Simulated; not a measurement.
# Charge state −1 of C_i (4-fold void) in SiC (F-43m), part 2 of 2

Aim: the structure, spin and electronic states of C_i (4-fold void) in SiC (F-43m) with charge −1. The model is a cell of 54 host atoms with 1 C put in.

Plane-wave PAW DFT, r2SCAN; relaxation and single points of a defect supercell at fixed charge in a uniform background.

So far: The structure; Relaxation, r2SCAN.

## Step 2: Relaxation, r2SCAN (continued)

Level of this step: plane-wave PAW DFT, r2SCAN; relaxation of all atoms of a defect supercell at fixed charge in a uniform background; PAW set soft_1.

Relaxation path:

```tsv
step	energy less that of the first step (eV)	largest force component (eV/Å)
1	0.0000	3.1503
2	-1.7464	1.9647
3	-2.4963	1.7823
4	-2.7411	1.5160
5	-3.0486	2.0145
6	-3.3351	2.0091
7	-3.7456	2.3517
8	-4.1408	1.1107
9	-4.6083	1.2909
10	-4.9632	0.9692
11	-5.0802	2.3767
12	-5.1341	0.7706
13	-5.1737	0.4711
14	-5.1897	0.0679
15	-5.1906	0.0363
16	-5.1908	0.0165
```

The atoms that moved most (Å, from the sites as typed, ahead of the random displacement, the mean shift of all atoms taken out):

```tsv
atom	dx	dy	dz	length
C55	-0.176	1.287	-0.161	1.309
C34	0.281	0.347	0.278	0.526
Si33	-0.218	-0.279	-0.217	0.416
C32	-0.110	-0.116	-0.019	0.161
C16	-0.018	-0.113	-0.109	0.158
Si35	0.066	0.062	0.022	0.093
Si51	0.025	0.062	0.065	0.093
Si31	-0.038	-0.066	-0.010	0.076
```

The largest force component ends at 0.0165 eV/Å, within the tolerance of 0.02 eV/Å. The energy fell by 5.19 eV, counted from the randomly displaced start.

Neighbours of C55 at the end:

```tsv
atom	distance (Å)
C34	1.391
Si33	1.679
Si21	1.835
C32	2.540
C16	2.550
Si51	2.586
Si35	2.601
C20	2.732
C4	2.742
```

Among the bonds that opened: C34–Si33 1.89 to 2.82 Å.

Among the atoms that came to bonding distance: C34–C55 1.39 Å (from 2.18).

## Step 3: Single point

This run also reports how far each state near the gap is spread, and the spin density at the nuclei.

The input, qm1_M1.point/input.yaml:

```yaml
crystal:
  checkpoint: "../qm1_M1.relax.run"
  host: checkpoint
total_charge: -1
basis:
  ecutwfc: 500
  xc_grid: 2
hamiltonian:
  xc: r2scan
  pseudopotentials: { kind: paw, paw: { folder: soft_1 } }
kpoints:
  mp_grid: { grid: [2, 2, 2], shift: [0.5, 0.5, 0.5] }
magnetization:
  spin_polarized: true
  initial_magnetization: 1
  spin_locking: { lock_magnetization: hard }
scf:
  occupations: { method: fixed }
  max_iter: 100
output:
  forces: true
  eigenvalues: true
  charged_corrections:
    epsilon: 7.06
    static_epsilon: 10.43
    defect_position: [0.25, 0.916667, 0.25]
  eigenstates: { localisation: true }
  populations: true
  efg: {}
checkpoint:
  read: "../qm1_M1.relax.run"
  write: "../qm1_M1.point.run"
  compress: false
  write_wavefunctions: false
  write_every: 100000
```

The run is started by

```bash
$ dft run input.yaml --threads 4 --pin off --max-ram 7536MiB --backend cpu --events-out ev --progress --plain --runs-dir out
```

Numbers of over 12 decimals in the logs are rounded to 6 here.

What it wrote:

```text
[...]
crystal.checkpoint: the structure is that of <dir>, a `relax` run, at its step 16: its result, under r2scan at a charge of -1 e; 55 atoms read, 0 with a starting moment; crystal.structure_sha256 for this input is
[...]
Crystal: 55 atoms, lattice volume = 558.142 Å³
Basis set: ecut = 500 eV, 14163 PW (Γ), exchange–correlation on 144×144×144 points (8 copies of the dense FFT grid, shifted against one another)
Bands: 166, of which v1, the nominal top of the filled ones, is band 111 counted from 1 (110 counted from 0)
Symmetry: 1 space group operations
[...]
k-points: 4 of 8 (time reversal used)
[...]
Stability of the state it starts from, as read at its close in the collinear treatment: not read, because the mixer in use, unlike msr1, does not test its closes by its own steps (another_mixer); its run was given moments
Starting moments: Σ|m| = 1 μB on 55 of 55 sites; this step starts from the density that it was given
[...]
SCF iter   1: F=—  HF=-24299.001795 eV  |F-HF|=—  |Δ(HF+E_count)|=         —  Δρ=5.17e-7 (↑5.17e-7 ↓5.14e-7)  dr2=4.69e-9  dr2_τ=2.31e-11  dr2_m=4.60e-12  M=1.000 μB ∫|m|=1.148 μB  β_m=1.20  ethr=6.75e-12  ⟨swp⟩=3.5  Hψ=3106  notcnv=0
[...]
SCF iter   2: F=-24299.001795 eV  HF=-24299.001795 eV  |F-HF|=1.38e-9  |Δ(HF+E_count)|=   1.06e-9  Δρ=3.91e-7 (↑3.90e-7 ↓3.91e-7)  dr2=2.62e-9  dr2_τ=1.27e-11  dr2_m=3.88e-13  M=1.000 μB ∫|m|=1.148 μB  ethr=2.12e-12  ⟨swp⟩=2.0  Hψ=2244  notcnv=0
SCF 1 converged in 2 iterations: F = -24299.001795 eV  dr2 = 2.62e-9
[...]
this state was not tested for a lower state beside it, because the mixer in use, unlike msr1, does not test its closes by its own steps (another_mixer; see scf.mixing.algorithm and scf.lower_state_search)
SCF converged after 2 iterations
Magnetization: 1.0000 μB (111.0000 up, 110.0000 down)
Absolute magnetization: 1.1511 μB (∫|ρ↑−ρ↓|, with the PAW one-centre terms)
[...]
Per-site moments (μB) at R_I (Å): [(0.000313059, 0.778164), (-0.00053227, 0.778716), (0.00111305, 0.778716), [... 52 left out ...]
Free energy (F): -24299.001795 eV
[...]
Internal energy: -24299.001795 eV  (E = F + TS)
E sigma→0 (E₀):  -24299.001795 eV
Fermi energy:    11.473375 (↑ 11.473375, ↓ 10.973035) eV
[...]
--- Forces (eV/Å), atoms counted from 1 ---
  atom   1  Si     0.00669442    -0.00192796     0.00549540
  atom   2  C     -0.00252430     0.00103722    -0.00179447
  atom   3  Si    -0.00197633    -0.00246231     0.00709932
  atom   4  C      0.00218002     0.00374030    -0.00431868
  [... 11 atoms left out ...]
  atom  16  C      0.00042602    -0.00063191    -0.00238624
  [... 2 atoms left out ...]
  atom  19  Si     0.00494982    -0.00211977     0.00050898
  atom  20  C     -0.00049042    -0.00060893    -0.00203563
  atom  21  Si    -0.00263521    -0.00994211     0.00517699
  [... 10 atoms left out ...]
  atom  32  C      0.00167247    -0.00026800     0.00415675
  atom  33  Si     0.00001582     0.00416763    -0.00142545
  [... 21 atoms left out ...]
  atom  55  C      0.01644140    -0.00626096     0.01026019
  max |Σ_I F_I| component: 2.49e-3 eV/Å
--- PAW observables at the nuclei: V_zz in 10²¹ V/m², potentials from the cell's mean, atoms counted from 1 ---
  [... 2 lines on atoms farther from the defect left out ...]
  atom   2  C  V_zz =    -0.142769   η = 0.5681   by run symmetry: allowed
            electrostatic potential = -418.573790 V   contact ρ = 865.464811 e/Å³   contact ρ_s (e/Å³): all electrons +0.000028, valence -0.000719
  atom   3  Si V_zz =    +0.847614   η = 0.5934   by run symmetry: allowed
[...]
atom   4  C  V_zz =    +0.352539   η = 0.9035   by run symmetry: allowed
[...]
atom  16  C  V_zz =    -1.467636   η = 0.5686   by run symmetry: allowed
[...]
atom  19  Si V_zz =    +0.864548   η = 0.6033   by run symmetry: allowed
[...]
atom  20  C  V_zz =    +0.367648   η = 0.8865   by run symmetry: allowed
[...]
atom  21  Si V_zz =    -2.689273   η = 0.4632   by run symmetry: allowed
[...]
atom  32  C  V_zz =    -1.485174   η = 0.5638   by run symmetry: allowed
[...]
atom  33  Si V_zz =    -3.934151   η = 0.0739   by run symmetry: allowed
[...]
atom  55  C  V_zz =    +2.791490   η = 0.2414   by run symmetry: allowed
[...]
--- Charged-cell corrections in eV (Makov–Payne, q = -1.000 e, ε = 7.060 of the electrons, 10.430 with the ions) ---
[...]
E_corr1          = +0.357746  (monopole, q²α_M/2εL)
  F Makov-Payne    = n/a  (the rows are of the electrons' constant alone; dft place-levels tells what screens the charge)
[...]
--- Band table (eV; the first three rows and the last of 8) ---
[...]
[... further k-points left out ...]
--- Löwdin populations: 55 sites ---
  site symbol       q [e]    m [muB]
     0     Si      2.9631     0.0018
     1      C      4.9741    -0.0006
     2     Si      2.9460     0.0004
     3      C      4.9784     0.0035
  [... 11 atoms left out ...]
    15      C      4.9816     0.0427
  [... 2 atoms left out ...]
    18     Si      2.9458     0.0004
    19      C      4.9783     0.0040
    20     Si      2.8760    -0.0106
  [... 10 atoms left out ...]
    31      C      4.9808     0.0414
    32     Si      2.9545    -0.0267
  [... 21 atoms left out ...]
    54      C      4.5865     0.6981
  spilling = 0.010881 (of n_electrons = 221.000000)
```

It took 57 s on 4 threads of Arm Neoverse V1, shared host; peak memory 2.7 GiB; 3.7 min of CPU time.

States next to the filling edge at the first k-point, on the run's own zero (eigenstates.tsv). The participation number counts the atoms that a state is spread over, of 55; bands count from 0.

```tsv
spin	band	energy (eV)	occupation	participation	largest share on	share
down	104	8.770	1.00	40.1	C42	0.05
down	105	8.774	1.00	41.4	C42	0.04
down	106	9.217	1.00	29.7	C55	0.08
down	107	9.324	1.00	40.3	C40	0.04
down	108	9.354	1.00	28.2	C55	0.09
down	109	10.782	1.00	8.6	C34	0.23
down	110	12.149	0.00	45.8	Si33	0.06
down	111	12.331	0.00	50.1	Si13	0.03
down	112	12.544	0.00	47.4	Si13	0.04
down	113	12.875	0.00	20.1	C55	0.19
down	114	12.882	0.00	47.8	Si33	0.04
up	105	8.758	1.00	40.5	C42	0.05
up	106	9.127	1.00	18.4	C55	0.13
up	107	9.298	1.00	41.1	C24	0.04
up	108	9.302	1.00	41.4	C32	0.04
up	109	10.633	1.00	8.3	C34	0.25
up	110	11.381	1.00	4.8	C55	0.43
up	111	12.132	0.00	45.6	Si33	0.06
up	112	12.366	0.00	50.5	Si25	0.03
up	113	12.526	0.00	47.5	Si13	0.04
up	114	12.872	0.00	46.9	Si33	0.05
up	115	13.090	0.00	52.0	Si23	0.03
```

Under r2SCAN at the first k-point of a 2×2×2 shifted mesh, the highest filled state is spin up, spread over 5 of 55 atoms, and the lowest empty one, 0.75 eV above it, is spin up, spread over 46 of 55 atoms.

Valence electrons by atom (Löwdin), nearest atoms first, with the excess over far atoms of the same element, which can also hold differences between inequivalent host sites (the log counts sites from 0):

```tsv
atom	distance from the centre (Å)	electrons	excess
C55	1.31	4.586	-0.399
Si19	1.87	2.946	-0.013
Si3	1.88	2.946	-0.013
Si21	1.89	2.876	-0.083
Si33	2.02	2.955	-0.005
C2	2.19	4.974	-0.011
C20	2.22	4.978	-0.007
C4	2.23	4.978	-0.007
```

The largest moments in the atoms' spheres: C55 0.23, C16 0.03, C32 0.03, C34 0.02, Si35 0.02, Si51 0.02 μB.

Isotropic hyperfine couplings from the contact spin densities (Fermi contact term with core polarisation, no dipolar part), the largest:

```tsv
atom	isotope	distance from the centre (Å)	contact spin density (e/Å³)	A (MHz)
Si35	29Si	3.68	0.858	-113.0
Si51	29Si	3.68	0.832	-109.6
C55	13C	1.31	0.584	97.4
C16	13C	2.29	0.284	47.2
C32	13C	2.29	0.277	46.1
Si33	29Si	2.02	-0.276	36.3
C52	13C	4.84	0.133	22.1
C36	13C	4.83	0.125	20.8
Si31	29Si	3.67	0.144	-18.9
Si15	29Si	3.67	0.141	-18.6
```

## Step 4: Outcome

| Property | Result |
| --- | --- |
| charge | −1 |
| total moment | 1.00 μB, locked in the input |
| energy gained in the first finished relaxation of this state as set up | 5.19 eV, from the start as set up |
| largest displacement from the places given at the start | 1.31 Å |
| neighbours of C55 | C 1.39, Si 1.68, Si 1.84, C 2.54, C 2.55, Si 2.59, Si 2.60 Å |
| highest filled state at the first k-point | spin up, spread over 5 of 55 atoms |
| lowest empty state at the first k-point | 0.75 eV above it, spin up, spread over 46 of 55 atoms |
| largest contact hyperfine coupling | -113 MHz (29Si, Si35) |

In words: At charge −1 the cell relaxes by 5.19 eV from its start (a figure that depends in part on that start) in its first finished relaxation; after the last one (r2SCAN) atoms stand up to 1.31 Å from the places given at the start; at the first k-point the highest filled state is spread over 5 of 55 atoms and the lowest empty one lies 0.75 eV above it. The energy fell by 5.191 eV from the randomly displaced start; against the sites as typed, C55 ends farthest off, by 1.31 Å, once the mean shift is taken out. C55 ends 1.31 Å from where it was put, so the defect's name tells the start alone. Limits: r2SCAN makes the gap too small and tends to spread out bound carriers.

[Logs are printed without paths, hosts, clocks, repeated set-up lines and the standing remarks that a program may print on its own settings, such as how far it seeks lower states.]

[Hosts, paths, dates, database ids (printed as entryN), source tags and the programs' standing remarks are cut or masked in the printed files.]

[A defect's name tells the site on which it was built; relaxed atoms can leave that site.]

[For some hosts the program warned that the k-mesh of the response run may be too coarse for force constants and the static dielectric constant; such warnings are not shown here.]
